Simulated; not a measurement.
# Simulated STM of Au(110)-(3x1)-Na surface alloy, part 2 of 2

What would an STM show on Au(110)-(3x1)-Na surface alloy at several biases?

Plane-wave DFT, r2SCAN, built-in PAW (the session's first sound run).

So far, work function, upper face (eV): step 2 (relaxation) 3.54; step 3 (band densities for the images) 3.53.

## 4. A changed input

A run with a changed input: it repeats the earlier run that gave the images with kpoints.mp_grid.grid from [14, 8, 1] to [4, 2, 1]; its output block differs too.

Input file input.yaml:

```yaml
crystal:
  lattice:
    - [4.08, 0.0, 0.0]
    - [0.0, 8.6549870017, 0.0]
    - [0.0, 0.0, 23.5499913345]
  atoms:
    - { symbol: Au, position: [0.0, 1.7e-09, 0.3609343154] }
    - { symbol: Au, position: [0.0, 0.3333333317, 0.3609343154] }
    - { symbol: Au, position: [0.0, 0.6666666667, 0.3609343154] }
    - { symbol: Au, position: [0.5, 0.1666666667, 0.4221868999] }
    - { symbol: Au, position: [0.5, 0.5000000017, 0.4221868999] }
    - { symbol: Au, position: [0.5, 0.8333333317, 0.4221868999] }
    - { symbol: Au, position: [0.0, -0.002441821, 0.4830258598] }
    - { symbol: Au, position: [0.0, 0.3357751544, 0.4830258598] }
    - { symbol: Au, position: [0.0, 0.6666666667, 0.4918740865] }
    - { symbol: Au, position: [0.5, 0.1666666667, 0.5488996043] }
    - { symbol: Au, position: [0.5, 0.504778031, 0.5546001493] }
    - { symbol: Au, position: [0.5, 0.8285553023, 0.5546001493] }
    - { symbol: Au, position: [0.0, 0.0026923112, 0.6033673129] }
    - { symbol: Au, position: [0.0, 0.3306410221, 0.6033673129] }
    - { symbol: Na, position: [0.0, 0.6666666667, 0.6306716185] }
kpoints:
  mp_grid: { grid: [4, 2, 1] }
hamiltonian:
  xc: r2scan
scf:
  occupations: { method: fermi_dirac, width: 0.05 }
  convergence: { dr2_threshold: 1.0e-09 }
  n_extra_bands: 30
efield:
  axis: 3
  dipole_correction: true
  ramp_position: 0.97
  ramp_width: 0.06
output:
  band_densities: [{ e_range: [-1.0, 0] }, { e_range: [0, 1.0] }]
  write_potential: true
  write_density: true
  volumetric_format: npy
```

Run with:

```sh
$ dft run input.yaml --threads 4 --pin off --max-ram 12288MiB --backend cpu --events-out ev --progress --plain --runs-dir out
```

Elapsed: 39 s, on 4 threads of AMD EPYC 9R14 (Zen 4), shared host; peak memory 4 GiB; 2.4 min of CPU time.

```
                                    quantity  this run  earlier run  difference
              work function, upper face (eV)     3.523        3.534      -0.011
              work function, lower face (eV)     4.944        4.967      -0.022
               dipole along the normal (e·Å)    0.2774       0.2796     -0.0022
                decay constant at -1 V (Å⁻¹)     1.147        1.156     -0.0089
corrugation at -1 V, setpoint from 3.5 Å (Å)    0.2780       0.3309      -0.053
                decay constant at +1 V (Å⁻¹)    0.9175       0.8872       0.030
corrugation at +1 V, setpoint from 3.5 Å (Å)    0.4824       0.5129      -0.030
```

What moves beyond 0.01 in its unit (for the dipole 0.5 % and 5e-5 e·Å, for corrugations under 0.1 Å a tenth of their size): corrugation at -1 V, setpoint from 3.5 Å (-0.0529 Å), corrugation at +1 V, setpoint from 3.5 Å (-0.0305 Å), decay constant at +1 V (+0.0303 Å⁻¹), work function, lower face (-0.0224 eV) and dipole along the normal (-0.00223 e·Å), among others.

The change shows in the results, which are not taken further.

## 5. The same run with other settings

Another changed input: it repeats the earlier run that gave the images with scf.occupations.method from fermi_dirac to gaussian and scf.occupations.width from 0.05 to 0.005; its output block differs too.

input.yaml: that of step 4 with these lines changed.

```diff
@@ -22,3 +22,3 @@
 kpoints:
-  mp_grid: { grid: [4, 2, 1] }
+  mp_grid: { grid: [14, 8, 1] }
 hamiltonian:
@@ -26,3 +26,3 @@
 scf:
-  occupations: { method: fermi_dirac, width: 0.05 }
+  occupations: { method: gaussian, width: 0.005 }
   convergence: { dr2_threshold: 1.0e-09 }
```

The job ended after 5.2 min (4 threads; peak memory 9.4 GiB; 20 min of CPU time).

Numbers from this step:

```
energy at zero smearing        : -185774.3416 eV
work function, upper face      : 3.539 eV
work function, lower face      : 4.970 eV
dipole along the normal        : 0.2793 e·Å
decay constant at -1 V         : 1.157 Å⁻¹
decay constant at +1 V         : 0.8879 Å⁻¹
step between the vacuum levels : -1.431 eV
```

Tip height over the top atom over a1 and a2. Constant current at the density 1.545e-05 e/Å^3, sample bias -1 V.

Ten even steps from '0' (3.29 Å) to '9' (3.62 Å):
```
999888877665555555556677888899
999999887776666666667778899999
999999888777666666677788899999
999988887776666666667778888999
888877777666666666666677777888
766666666555555555555566666666
666555555555554445555555555566
555555555555444444455555555555
666666555555555555555555566666
777777666666555555566666677777
888888777766666666666777788888
999998888777666666677788889999
999999888777666666677788899999
999998887766655555666778889999
888887776655444444455667778888
777766655443332223334455666777
555554443222111111122234445555
444443322110000000001122334444
544443332211000000011223334444
665555443322111111122334455556
777766655443333233334455666777
888888776655544444555667788888
```
Columns: a1 from 0 to 0.967; rows upwards: a2 from 0 to 0.984.

Tip height over the top atom over a1 and a2. Constant current at the density 8.712e-05 e/Å^3, sample bias +1 V.

Ten even steps from '_' (3.15 Å) to '@' (3.66 Å):
```
########********++++========------========++++********######
%%%%%%%%########******++++++++++++++++++******########%%%%%%
%%%%%%%%%%%%%%########******************########%%%%%%%%%%%%
@@@@@@@@@@%%%%%%%%%%######################%%%%%%%%%%@@@@@@@@
@@@@@@@@@@@@@@%%%%%%%%%%%%##########%%%%%%%%%%%%@@@@@@@@@@@@
@@@@@@@@@@@@@@@@@@%%%%%%%%%%%%%%%%%%%%%%%%%%@@@@@@@@@@@@@@@@
@@@@@@@@@@@@@@@@@@@@%%%%%%%%%%%%%%%%%%%%%%@@@@@@@@@@@@@@@@@@
@@@@@@@@@@@@@@@@@@@@@@%%%%%%%%%%%%%%%%%%@@@@@@@@@@@@@@@@@@@@
@@@@@@@@@@@@@@@@@@@@%%%%%%%%%%%%%%%%%%%%%%@@@@@@@@@@@@@@@@@@
@@@@@@@@@@@@@@@@%%%%%%%%%%%%%%%%%%%%%%%%%%%%%%@@@@@@@@@@@@@@
@@@@@@@@@@@@%%%%%%%%%%##################%%%%%%%%%%@@@@@@@@@@
@@@@@@@@%%%%%%%%##########**********##########%%%%%%%%@@@@@@
%%%%%%%%%%%%######********++++++++++********######%%%%%%%%%%
############******++++++++==========++++++++******##########
####********++++++======--------------======++++++********##
****++++++++======----::::::......::::::----======++++++++**
++++++======------::::....__________....::::------======++++
==========----::::::....______________....::::::----========
==========------::::....______________....::::------========
++++++++======----::::......______......::::----======++++++
******++++++++====----::::::::::::::::::----====++++++++****
######********++++======--------------======++++********####
```
Columns: a1 from 0 to 0.967; rows upwards: a2 from 0 to 0.984.

```
                                    quantity  this run  earlier run  difference
              work function, upper face (eV)     3.539        3.534      0.0051
              work function, lower face (eV)     4.970        4.967      0.0037
               dipole along the normal (e·Å)    0.2793       0.2796     -2.8e-4
                decay constant at -1 V (Å⁻¹)     1.157        1.156      5.0e-4
corrugation at -1 V, setpoint from 3.5 Å (Å)    0.3297       0.3309     -0.0012
                decay constant at +1 V (Å⁻¹)    0.8879       0.8872      6.8e-4
corrugation at +1 V, setpoint from 3.5 Å (Å)    0.5111       0.5129     -0.0018
```

Nothing in the table moves by 0.01 in its unit (for the dipole 0.5 % and 5e-5 e·Å). The run took 19 SCF cycles against 14.

## 6. Results

| Quantity | Value |
| --- | --- |
| work function | 3.53 eV |
| filled states, sample bias -0.3 V, setpoint the mean density at 3.5 Å | corrugation 0.38 Å, highest over Au |
| filled states, sample bias -1 V, setpoint the mean density at 3.5 Å | corrugation 0.33 Å, highest 0.8 Å off the nearest upper atom (Au) |
| filled states, sample bias -2 V, setpoint the mean density at 3.5 Å | corrugation 0.27 Å, highest over Au |
| empty states, sample bias +0.3 V, setpoint the mean density at 3.5 Å | corrugation 0.38 Å, highest 0.7 Å off the nearest upper atom (Au) |
| empty states, sample bias +1 V, setpoint the mean density at 3.5 Å | corrugation 0.51 Å, highest over Na |
| empty states, sample bias +2 V, setpoint the mean density at 3.5 Å | corrugation 0.84 Å, highest over Na |

The bright spots lie over Au or, by bias and height, over a point to the side of Au in the filled states and over a point to the side of Au or, by bias and height, over Na in the empty states, with corrugations from 0.27 to 0.84 Å. Between 3 and 5 Å the density falls as exp(−2κz) with κ from 0.84 to 1.16 Å⁻¹, so the current drops by a factor of 5.4 to 10 per ångström. The Tersoff-Hamann model takes an s-wave tip and leaves out forces between tip and sample. The in-plane cell was held at the value typed in, not relaxed. Spin-orbit coupling is left out, which matters for the bands of elements this heavy.

[Logs are printed without paths, hosts, clocks, repeated set-up lines and the standing remarks that a program may print on its own settings, such as how far it seeks lower states.]

[Hosts, paths, dates, database ids (printed as entryN), source tags and the programs' standing remarks are cut or masked in the printed files.]
